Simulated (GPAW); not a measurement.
# Nb L₃ ELNES/XANES of Nb4C3 (Pm-3m) from DFT

Aim: the near-edge shape at the Nb L₃ edge of Nb4C3 (Pm-3m), and what the core hole does to it.

Method: X-ray absorption from dipole matrix elements to empty bands, plane-wave PAW LDA, in GPAW 26.7.0.

### Step 1. The starting structure

It takes space group Pm-3m (No. 221, cubic). The conventional cell has a = 4.471 Å, b = 4.471 Å, c = 4.471 Å, α = 90.00°, β = 90.00°, γ = 90.00°. Nearest to Nb lie 6 C at 2.24 Å. Nearest to Nb lie 4 C at 2.24 Å. Nearest to C lie 6 Nb at 2.24 Å. Farther neighbours are not listed.

Structure file:

```xyz
7
Lattice="4.4708 0.0000 0.0000 0.0000 4.4708 0.0000 0.0000 0.0000 4.4708" Properties=species:S:1:pos:R:3 pbc="T T T"
Nb    2.2354    2.2354    2.2354
Nb    2.2354    0.0000    0.0000
Nb    0.0000    0.0000    2.2354
Nb    0.0000    2.2354    0.0000
C     0.0000    2.2354    2.2354
C     2.2354    2.2354    0.0000
C     2.2354    0.0000    2.2354
```

### Step 2. The field without a hole

The ground state comes first: it tells whether the system has a gap, which decides how the excited electron is treated.

The input, scf.py:

```python
import numpy as np
from ase import Atoms
from ase.parallel import parprint, paropen
from gpaw import GPAW, PW, FermiDirac, Mixer, MixerDif, setup_paths
from gpaw.test import gen
setup_paths.insert(0, '.')
gen('Nb', name='nch2p', xcname='LDA', corehole=(2, 1, 0), write_xml=True)
from gpaw.mpi import world
world.barrier()

atoms = Atoms('Nb4C3',
    cell=[[4.470766, 0, 0],
     [0, 4.470766, 0],
     [0, 0, 4.470766]],
    scaled_positions=[[0.5, 0.5, 0.5],
     [0.5, 0, 0],
     [0, 0, 0.5],
     [0, 0.5, 0],
     [0, 0.5, 0.5],
     [0.5, 0.5, 0],
     [0.5, 0, 0.5]],
    pbc=True)
atoms.calc = calc = GPAW(legacy_gpaw=True, mode=PW(430), xc='LDA', setups={0: 'nch2p'},
    kpts={'size': (6, 6, 6), 'gamma': True}, occupations=FermiDirac(0.05),
    charge=0, mixer=Mixer(0.1, 5, 50), maxiter=150,
    convergence={'density': 0.0001}, txt='scf.txt')
energy = atoms.get_potential_energy() + calc.get_reference_energy()
ef = calc.get_fermi_level()
out = dict(energy=energy, fermi=ef, forces=atoms.get_forces().tolist())
parprint(f'all-electron energy {energy:.4f} eV, Fermi level {ef:.4f} eV')
ev = np.array([[calc.get_eigenvalues(k, s) for k in range(len(calc.get_ibz_k_points()))] for s in range(calc.get_number_of_spins())])
out['homo'], out['lumo'], out['counts'] = ev[ev < ef].max(), ev[ev > ef].min(), sorted(set((ev < ef).sum((0, 2)).tolist()))
out['filled'] = (ev[:, 0] < ef).sum(1).tolist()
import json
with paropen('out.json', 'w') as f:
    json.dump(out, f)
```

Launch:

```bash
> OMP_NUM_THREADS=1 mpirun -n 4 gpaw python scf.py
```

Numbers of over 12 decimals in the logs are rounded to 6 here.

The program printed:

```text
Input parameters:
  convergence: {density: 0.0001}
  kpts: {gamma: True,
         size: (6, 6, 6)}
  maxiter: 150
  mixer: {backend: pulay,
          beta: 0.1,
          method: separate,
          nmaxold: 5,
          weight: 50}
  mode: {ecut: 430.0,
         name: pw}
  occupations: {fixmagmom: False,
                name: fermi-dirac,
                width: 0.05}
  setups: {0: nch2p}

Initialize ...

[... PAW data sets ...]

Reference energy: -418238.527847  # eV

Spin-paired calculation

[... convergence settings ...]
Symmetries present (total): 48
  [... symmetry matrices ...]

216 k-points: 6 x 6 x 6 Monkhorst-Pack grid + [1/12,1/12,1/12]
20 k-points in the irreducible part of the Brillouin zone
       k-points in crystal coordinates                weights
   0:     0.00000000    0.00000000    0.00000000          1/216
   1:     0.16666667    0.00000000    0.00000000          6/216
   2:     0.16666667    0.16666667    0.00000000         12/216
   3:     0.16666667    0.16666667    0.16666667          8/216
   4:     0.33333333    0.00000000    0.00000000          6/216
   5:     0.33333333    0.16666667    0.00000000         24/216
   6:     0.33333333    0.16666667    0.16666667         24/216
   7:     0.33333333    0.33333333    0.00000000         12/216
   8:     0.33333333    0.33333333    0.16666667         24/216
   9:     0.33333333    0.33333333    0.33333333          8/216
          ...
  19:     0.50000000    0.50000000    0.50000000          1/216

Wave functions: Plane wave expansion
  Cutoff energy: 430.000 eV
  Number of coefficients (min, max): 1772, 1856
  Pulay-stress correction: 0.000000 eV/Ang^3 (de/decut=0.000000)
  Using FFTW library
  Wavefunction extrapolation:
    Improved wavefunction reuse through dual PAW basis

Occupation numbers: Fermi-Dirac:
  width: 0.0500  # eV

Eigensolver
   Davidson(niter=2)

Densities:
  Coarse grid: 24*24*24 grid
  Fine grid: 48*48*48 grid
  Total Charge: 0.000000

Density mixing:
  Method: separate
  Backend: pulay
  Linear mixing parameter: 0.1
  old densities: 5
  Width of damping distribution: 1.1
  Damping of long wavelength oscillations: 50

[... Hamiltonian set-up ...]
Number of atoms: 7
Number of atomic orbitals: 64
Number of bands in calculation: 43
Number of valence electrons: 64
Bands to converge: occupied

... initialized

Initializing position-dependent things.

Density initialized from atomic densities
Creating initial wave functions:
  43 bands from LCAO basis set

Positions:
   0 Nb     2.235383    2.235383    2.235383    ( 0.0000,  0.0000,  0.0000)
   1 Nb     2.235383    0.000000    0.000000    ( 0.0000,  0.0000,  0.0000)
   2 Nb     0.000000    0.000000    2.235383    ( 0.0000,  0.0000,  0.0000)
   3 Nb     0.000000    2.235383    0.000000    ( 0.0000,  0.0000,  0.0000)
   4 C      0.000000    2.235383    2.235383    ( 0.0000,  0.0000,  0.0000)
   5 C      2.235383    2.235383    0.000000    ( 0.0000,  0.0000,  0.0000)
   6 C      2.235383    0.000000    2.235383    ( 0.0000,  0.0000,  0.0000)

Unit cell:
           periodic     x           y           z      points  spacing
  1. axis:    yes    4.470766    0.000000    0.000000    24     0.1863
  2. axis:    yes    0.000000    4.470766    0.000000    24     0.1863
  3. axis:    yes    0.000000    0.000000    4.470766    24     0.1863

  Lengths:   4.470766   4.470766   4.470766
  Angles:   90.000000  90.000000  90.000000

Effective grid spacing dv^(1/3) = 0.1863

iter:   1   -91.906001
iter:   2   -84.989665   -0.50  -0.89
iter:   3   -79.711318   +0.21  -1.01
iter:   4   -79.702195   -1.63  -1.41
iter:   5   -79.573201   -1.82  -1.44
iter:   6   -79.924327   -0.66  -1.63
iter:   7   -79.466849   -2.15  -1.72
iter:   8   -79.518400   -2.90  -2.08
iter:   9   -79.413474   -1.56  -2.06
iter:  10   -79.412180   -2.84  -2.70
iter:  11   -79.412065c  -3.76  -2.83
iter:  12   -79.411762c  -4.70  -2.83
iter:  13   -79.411657c  -5.61  -2.85
iter:  14   -79.411005c  -4.42  -2.85
iter:  15   -79.411177c  -5.72  -2.99
iter:  16   -79.410558c  -4.07  -2.98
iter:  17   -79.410406c  -4.72  -3.26
iter:  18   -79.410410c  -4.78  -3.43
iter:  19   -79.410329c  -4.78  -3.49
iter:  20   -79.410330c  -5.81  -4.17c
iter:  21   -79.410332c  -6.04  -4.28c
iter:  22   -79.410333c  -6.65  -4.17c
iter:  23   -79.410334c  -6.79  -4.58c
iter:  24   -79.410336c  -7.48c -4.92c

Converged after 24 iterations.

Dipole moment: (-0.000000, -0.000000, -0.000000) |e|*Ang

Energy contributions relative to reference atoms: (reference = -418238.527847)

Kinetic:         +4.495232
Potential:      -29.058397
External:        +0.000000
XC:             -54.357834
Entropy (-ST):   -0.038775
Local:           -0.469949
SIC:             +0.000000
--------------------------
Free energy:    -79.429723
Extrapolated:   -79.410336

Showing only first 2 kpts
 Kpt  Band  Eigenvalues  Occupancy
  0    30     10.98309    1.99999
  0    31     10.98309    1.99999
  0    32     11.29378    1.99538
  0    33     11.29378    1.99538

  1    30     10.72057    2.00000
  1    31     10.96745    1.99999
  1    32     10.96745    1.99999
  1    33     12.00216    0.00061

Fermi level: 11.59719

No gap
No difference between direct/indirect transitions

Forces in eV/Ang:
  0 Nb   -0.00000    0.00000   -0.00000
  1 Nb    0.00000    0.00000    0.00000
  2 Nb    0.00000    0.00000    0.00000
  3 Nb    0.00000    0.00000    0.00000
  4 C     0.00000   -0.00000    0.00000
  5 C    -0.00000    0.00000    0.00000
  6 C    -0.00000    0.00000   -0.00000
Scalar-relativistic atomic LDA calculation for Nb (Niobium, Z=41)
Core hole in 2p state (2p occupation: 6.0)
750 radial gridpoints.
|------------------------------------------------|
|------------------------------------------------|
[... the atom generator's iteration count ...]

Energy contributions:
-------------------------
Kinetic:    +3924.349006
XC:          -114.535043
Potential:  -7624.229369
-------------------------
Total:      -3814.415406

state      eigenvalue         ekin         rmax
-----------------------------------------------
1s^2.0 :  -689.722700   874.891815        0.024
2s^2.0 :   -96.519975   176.274523        0.133
2p^6.0 :   -86.298415   170.197354        0.106
3s^2.0 :   -16.082518    45.911930        0.396
3p^6.0 :   -12.733504    42.470449        0.390
3d^10.0:    -7.224835    37.188218        0.334
4s^2.0 :    -2.147256    10.085405        1.029
4p^6.0 :    -1.272113     8.016821        1.121
4d^4.0 :    -0.117890     3.241775        1.505
5s^1.0 :    -0.154075     1.064641        3.054
5p^0.0 :    -0.044881     0.493518        4.186
-----------------------------------------------
(units: Bohr and Hartree)

Generating PAW setup
Kinetic energy of the core from tauc = 3913.54769768229
Cutoffs:
rc(s)=2.500
rc(p)=2.500
rc(d)=2.350
rc(vbar)=2.410
rc(comp)=2.400
rc(nct)=2.500

Kinetic energy of the core states: 3842.045532
Charge: 0.0
Core electrons: 28.0
Valence electrons: 13.0
Pseudo-core charge: 0.000676
Shape function alpha=1.736
Pseudo-electron charge 7.240382
state    eigenvalue         norm
--------------------------------
4s(2) :    -2.147256     0.451572
5s(1) :    -0.154075     0.979287
4p(6) :    -1.272113     0.378028
5p(0) :    -0.044881     0.981254
4d(4) :    -0.117890     0.772277
*d    :     0.882110
--------------------------------

Diagonalizing with gridspacing h=0.050

state   all-electron     PAW
-------------------------------
4s:      -2.147256    -2.147715
4p:      -1.272113    -1.273042
4d:      -0.117890    -0.118306
*f:                    0.064407
-------------------------------
all-electron energy -418317.9382 eV, Fermi level 11.5972 eV
```

Elapsed: 17 s, on 4 MPI ranks of Arm Neoverse V2, shared host; peak memory 0.22 GiB; 67 s of CPU time.

The mesh shows no gap, so the system is treated as a metal and the core electron is put at the Fermi level (neutral cell).

### Step 3. Spectrum without a core hole, Nb atom 1

Without a hole the spectrum is the empty density of states of the right symmetry on the absorber, weighted by matrix elements. It needs only the small cell and serves as the baseline. The data set with a hole of occupation 0 only carries the core orbital.

The absorber has 6 C at 2.24 Å (octahedral, site symmetry m-3m).

The input, xas.py:

```python
import numpy as np
from ase import Atoms
from ase.parallel import parprint, paropen
from gpaw import GPAW, PW, FermiDirac, Mixer, MixerDif, setup_paths
from gpaw.test import gen
setup_paths.insert(0, '.')
gen('Nb', name='nch2p', xcname='LDA', corehole=(2, 1, 0), write_xml=True)
from gpaw.mpi import world
world.barrier()

atoms = Atoms('Nb4C3',
    cell=[[4.470766, 0, 0],
     [0, 4.470766, 0],
     [0, 0, 4.470766]],
    scaled_positions=[[0.5, 0.5, 0.5],
     [0.5, 0, 0],
     [0, 0, 0.5],
     [0, 0.5, 0],
     [0, 0.5, 0.5],
     [0.5, 0.5, 0],
     [0.5, 0, 0.5]],
    pbc=True)
atoms.calc = calc = GPAW(legacy_gpaw=True, mode=PW(430), xc='LDA', setups={0: 'nch2p'},
    kpts={'size': (8, 8, 8), 'gamma': True}, occupations=FermiDirac(0.1),
    charge=0, mixer=Mixer(0.1, 5, 50), maxiter=150,
    convergence={'density': 0.0001}, txt='scf.txt')
energy = atoms.get_potential_energy() + calc.get_reference_energy()
ef = calc.get_fermi_level()
out = dict(energy=energy, fermi=ef, forces=atoms.get_forces().tolist())
parprint(f'all-electron energy {energy:.4f} eV, Fermi level {ef:.4f} eV')
ev = np.array([[calc.get_eigenvalues(k, s) for k in range(len(calc.get_ibz_k_points()))] for s in range(calc.get_number_of_spins())])
out['homo'], out['lumo'], out['counts'] = ev[ev < ef].max(), ev[ev > ef].min(), sorted(set((ev < ef).sum((0, 2)).tolist()))
out['filled'] = (ev[:, 0] < ef).sum(1).tolist()

from ase.units import Ha
from gpaw.xas import dipole_matrix_elements
nb = int(calc.get_number_of_electrons() / 2) + 76
top, nb = nb, nb + 8 + nb // 12
nscf = calc.fixed_density(kpts={'size': (6, 6, 6), 'gamma': True}, nbands=nb,
    convergence={'bands': top, 'eigenstates': 1e-5}, maxiter=60, txt='nscf.txt')
cell = atoms.cell.array
ops = [cell.T @ U.T @ np.linalg.inv(cell.T) for U in nscf.wfs.kd.symmetry.op_scc]
E = np.arange(-25, 34, 0.1)
fwhm = np.interp(E, [4, 25], [1.66, 3.5])
Y, X, zero, highest = 0, 0, 1e9, 1e9
for spin in range(nscf.get_number_of_spins()):
    wfs = nscf.wfs
    A = dipole_matrix_elements(wfs.setups[0])
    eps = np.zeros((wfs.kd.nibzkpts, nb))
    d = np.zeros((3, A.shape[1], wfs.kd.nibzkpts, nb), complex)
    for kpt in wfs.kpt_u:
        if kpt.s == spin and 0 in kpt.P_ani:
            eps[kpt.k] = kpt.eps_n * Ha
            d[:, :, kpt.k] = (kpt.weight * wfs.nspins / 2) ** 0.5 * np.inner(A, kpt.P_ani[0])
    world.sum(eps)
    world.sum(d)
    T = np.einsum('amkn,bmkn->abkn', d, d.conj()).real
    T = sum(np.einsum('ai,ijkn,bj->abkn', R, T, R) for R in ops) / len(ops)
    empty = eps > ef
    zero, highest = min(zero, eps[empty].min()), min(highest, eps[:, top - 1].min())
    lines = [(eps, T, empty)] if spin == 0 else lines + [(eps, T, empty)]
for eps, T, empty in lines:
    f = np.einsum('aakn->akn', T).reshape(3, -1)
    x = eps.ravel() - zero
    w = np.interp(x, E, fwhm) / 2.35482
    g = np.exp(-0.5 * ((E[:, None] - x) / w) ** 2) / (w * (2 * np.pi) ** 0.5)
    Y = Y + (f * empty.ravel()) @ g.T
    X = X + (f * ~empty.ravel()) @ g.T
out.update(E=E.round(2).tolist(), xas=Y.tolist(), xes=X.tolist(), zero=zero, valid=highest - zero, nk=len(eps), nb=nb)
for i in range(0, len(E), 10):
    parprint(f'{E[i]:7.2f}', *(f'{v:10.3e}' for v in Y[:, i]))
import json
with paropen('out.json', 'w') as f:
    json.dump(out, f)
```

Launch:

```bash
> OMP_NUM_THREADS=1 mpirun -n 4 gpaw python xas.py
```

The program printed:

```text
Input parameters:
  convergence: {density: 0.0001}
  kpts: {gamma: True,
         size: (8, 8, 8)}
  maxiter: 150
  mixer: {backend: pulay,
          beta: 0.1,
          method: separate,
          nmaxold: 5,
          weight: 50}
  mode: {ecut: 430.0,
         name: pw}
  occupations: {fixmagmom: False,
                name: fermi-dirac,
                width: 0.1}
  setups: {0: nch2p}

Initialize ...

[...]
*d    :     0.882110
--------------------------------

Diagonalizing with gridspacing h=0.050

state   all-electron     PAW
-------------------------------
4s:      -2.147256    -2.147715
4p:      -1.272113    -1.273042
4d:      -0.117890    -0.118306
*f:                    0.064407
-------------------------------
all-electron energy -418317.9242 eV, Fermi level 11.5795 eV
[...]
32.00  6.398e-06  6.398e-06  6.398e-06
  33.00  5.605e-06  5.605e-06  5.605e-06
[key lines of the parts left out:]
Converged after 26 iterations.
Dipole moment: (-0.000000, -0.000000, -0.000000) |e|*Ang
Free energy:    -79.472473
Fermi level: 11.57947
```

The job ended after 47 s (4 MPI ranks; peak memory 0.28 GiB; 3.1 min of CPU time).

The Nb L₃ spectrum, Nb atom 1, no core hole (energy from the lowest empty level; intensity scaled to a mean of 1 over the first 20 eV):

| E (eV) | intensity |
| --- | --- |
| -2.0 | 0.00 |
| -1.0 | 0.06 |
| 0.0 | 0.50 |
| 1.0 | 1.46 |
| 2.0 | 2.73 |
| 3.0 | 3.20 |
| 4.0 | 2.08 |
| 5.0 | 1.16 |
| 6.0 | 1.24 |
| 7.0 | 1.42 |
| 8.0 | 1.09 |
| 9.0 | 0.62 |
| 10.0 | 0.33 |
| 11.0 | 0.23 |
| 12.0 | 0.31 |
| 13.0 | 0.48 |
| 14.0 | 0.62 |
| 15.0 | 0.63 |
| 16.0 | 0.56 |
| 17.0 | 0.48 |
| 18.0 | 0.39 |
| 19.0 | 0.34 |
| 20.0 | 0.34 |
| 21.0 | 0.39 |
| 22.0 | 0.43 |
| 23.0 | 0.41 |
| 24.0 | 0.35 |
| 25.0 | 0.30 |
| 26.0 | 0.33 |
| 27.0 | 0.43 |
| 28.0 | 0.55 |
| 29.0 | 0.59 |
| 30.0 | 0.53 |
| 31.0 | 0.42 |
| 32.0 | 0.32 |

Main maxima below 30 eV (height): 2.8 eV (3.26), 7.0 eV (1.42), 14.6 eV (0.64), 22.2 eV (0.43) and 29.0 eV (0.59). At an L edge the dipole rule selects empty d (and weakly s) states on the absorber, and the strong line at the onset measures the empty part of its d band.

The same matrix elements for filled bands give the Nb L₃ emission of Nb atom 1 (ground-state approximation; energy from the lowest empty level, largest value 1):

| E (eV) | emission |
| --- | --- |
| -24.00 | 0.00 |
| -23.25 | 0.00 |
| -22.50 | 0.00 |
| -21.75 | 0.00 |
| -21.00 | 0.00 |
| -20.25 | 0.00 |
| -19.50 | 0.00 |
| -18.75 | 0.00 |
| -18.00 | 0.00 |
| -17.25 | 0.00 |
| -16.50 | 0.00 |
| -15.75 | 0.00 |
| -15.00 | 0.00 |
| -14.25 | 0.00 |
| -13.50 | 0.00 |
| -12.75 | 0.01 |
| -12.00 | 0.03 |
| -11.25 | 0.08 |
| -10.50 | 0.09 |
| -9.75 | 0.05 |
| -9.00 | 0.01 |
| -8.25 | 0.00 |
| -7.50 | 0.02 |
| -6.75 | 0.09 |
| -6.00 | 0.25 |
| -5.25 | 0.50 |
| -4.50 | 0.84 |
| -3.75 | 0.99 |
| -3.00 | 0.69 |
| -2.25 | 0.33 |
| -1.50 | 0.21 |
| -0.75 | 0.24 |
| 0.00 | 0.16 |
| 0.75 | 0.05 |
| 1.50 | 0.00 |
| 2.25 | 0.00 |
| 3.00 | 0.00 |

Emission maxima: -10.8 eV (0.10) and -3.8 eV (1.00).

### Step 4. Spectrum without a core hole, Nb atom 2

Without a hole the spectrum is the empty density of states of the right symmetry on the absorber, weighted by matrix elements. It needs only the small cell and serves as the baseline. The data set with a hole of occupation 0 only carries the core orbital.

The absorber has 4 C at 2.24 Å (square planar, site symmetry 4/mmm).

xas.py, as its differences from that of step 3:

```diff
@@ -22,3 +22,3 @@
     pbc=True)
-atoms.calc = calc = GPAW(legacy_gpaw=True, mode=PW(430), xc='LDA', setups={0: 'nch2p'},
+atoms.calc = calc = GPAW(legacy_gpaw=True, mode=PW(430), xc='LDA', setups={1: 'nch2p'},
     kpts={'size': (8, 8, 8), 'gamma': True}, occupations=FermiDirac(0.1),
@@ -47,3 +47,3 @@
     wfs = nscf.wfs
-    A = dipole_matrix_elements(wfs.setups[0])
+    A = dipole_matrix_elements(wfs.setups[1])
     eps = np.zeros((wfs.kd.nibzkpts, nb))
@@ -51,5 +51,5 @@
     for kpt in wfs.kpt_u:
-        if kpt.s == spin and 0 in kpt.P_ani:
+        if kpt.s == spin and 1 in kpt.P_ani:
             eps[kpt.k] = kpt.eps_n * Ha
-            d[:, :, kpt.k] = (kpt.weight * wfs.nspins / 2) ** 0.5 * np.inner(A, kpt.P_ani[0])
+            d[:, :, kpt.k] = (kpt.weight * wfs.nspins / 2) ** 0.5 * np.inner(A, kpt.P_ani[1])
     world.sum(eps)
```

The program printed:

```text
Input parameters:
  convergence: {density: 0.0001}
  kpts: {gamma: True,
         size: (8, 8, 8)}
  maxiter: 150
  mixer: {backend: pulay,
          beta: 0.1,
          method: separate,
          nmaxold: 5,
          weight: 50}
  mode: {ecut: 430.0,
         name: pw}
  occupations: {fixmagmom: False,
                name: fermi-dirac,
                width: 0.1}
  setups: {1: nch2p}

Initialize ...

[...]
*d    :     0.882110
--------------------------------

Diagonalizing with gridspacing h=0.050

state   all-electron     PAW
-------------------------------
4s:      -2.147256    -2.147715
4p:      -1.272113    -1.273042
4d:      -0.117890    -0.118306
*f:                    0.064407
-------------------------------
all-electron energy -418317.9242 eV, Fermi level 11.5795 eV
[...]
32.00  6.801e-06  6.426e-06  6.426e-06
  33.00  6.705e-06  5.657e-06  5.657e-06
[key lines of the parts left out:]
Converged after 26 iterations.
Dipole moment: (-0.000000, -0.000000, -0.000000) |e|*Ang
Free energy:    -79.472473
Fermi level: 11.57947
```

Elapsed: 92 s, on 4 MPI ranks; peak memory 0.34 GiB; 6.2 min of CPU time.

The Nb L₃ spectrum, Nb atom 2, no core hole (energy from the lowest empty level; intensity scaled to a mean of 1 over the first 20 eV):

| E (eV) | intensity |
| --- | --- |
| -2.00 | 0.00 |
| -1.25 | 0.06 |
| -0.50 | 0.32 |
| 0.25 | 0.82 |
| 1.00 | 1.32 |
| 1.75 | 1.89 |
| 2.50 | 2.59 |
| 3.25 | 2.97 |
| 4.00 | 2.51 |
| 4.75 | 1.59 |
| 5.50 | 1.11 |
| 6.25 | 1.14 |
| 7.00 | 1.22 |
| 7.75 | 1.13 |
| 8.50 | 0.94 |
| 9.25 | 0.78 |
| 10.00 | 0.62 |
| 10.75 | 0.51 |
| 11.50 | 0.51 |
| 12.25 | 0.58 |
| 13.00 | 0.62 |
| 13.75 | 0.61 |
| 14.50 | 0.55 |
| 15.25 | 0.46 |
| 16.00 | 0.38 |
| 16.75 | 0.34 |
| 17.50 | 0.34 |
| 18.25 | 0.36 |
| 19.00 | 0.41 |
| 19.75 | 0.45 |
| 20.50 | 0.49 |
| 21.25 | 0.52 |
| 22.00 | 0.54 |
| 22.75 | 0.54 |
| 23.50 | 0.52 |
| 24.25 | 0.49 |
| 25.00 | 0.46 |
| 25.75 | 0.47 |
| 26.50 | 0.51 |
| 27.25 | 0.57 |
| 28.00 | 0.60 |
| 28.75 | 0.60 |
| 29.50 | 0.55 |
| 30.25 | 0.48 |
| 31.00 | 0.42 |
| 31.75 | 0.36 |

Main maxima below 30 eV (height): 3.2 eV (2.97), 7.0 eV (1.22), 13.2 eV (0.62), 22.2 eV (0.54) and 28.4 eV (0.61). 

The same matrix elements for filled bands give the Nb L₃ emission of Nb atom 2 (ground-state approximation; energy from the lowest empty level, largest value 1):

| E (eV) | emission |
| --- | --- |
| -24.00 | 0.00 |
| -23.25 | 0.00 |
| -22.50 | 0.00 |
| -21.75 | 0.00 |
| -21.00 | 0.00 |
| -20.25 | 0.00 |
| -19.50 | 0.00 |
| -18.75 | 0.00 |
| -18.00 | 0.00 |
| -17.25 | 0.00 |
| -16.50 | 0.00 |
| -15.75 | 0.00 |
| -15.00 | 0.00 |
| -14.25 | 0.00 |
| -13.50 | 0.00 |
| -12.75 | 0.01 |
| -12.00 | 0.03 |
| -11.25 | 0.06 |
| -10.50 | 0.07 |
| -9.75 | 0.04 |
| -9.00 | 0.01 |
| -8.25 | 0.00 |
| -7.50 | 0.01 |
| -6.75 | 0.06 |
| -6.00 | 0.17 |
| -5.25 | 0.35 |
| -4.50 | 0.62 |
| -3.75 | 0.80 |
| -3.00 | 0.70 |
| -2.25 | 0.71 |
| -1.50 | 0.87 |
| -0.75 | 1.00 |
| 0.00 | 0.75 |
| 0.75 | 0.25 |
| 1.50 | 0.03 |
| 2.25 | 0.00 |
| 3.00 | 0.00 |

Emission maxima: -10.8 eV (0.07), -3.8 eV (0.80) and -0.8 eV (1.00).

(Continued in part 2 of 3.)

[Banner, clock and machine lines of the logs are left out without a mark of their own.]

[Logs are printed without paths, hosts, clocks, repeated set-up lines and the standing remarks that a program may print on its own settings, such as how far it seeks lower states.]

[Hosts, paths, dates, database ids (printed as entryN), source tags and the programs' standing remarks are cut or masked in the printed files.]

[Lists of maxima count a maximum above −3 eV only where it reaches 4 % of the highest in the window and stands out from its surroundings by 2 % of it (1.5 % where it reaches 55 %); shoulders and weaker maxima are passed over, and of the rest the first, up to two pre-edge ones and the few strongest are named.]
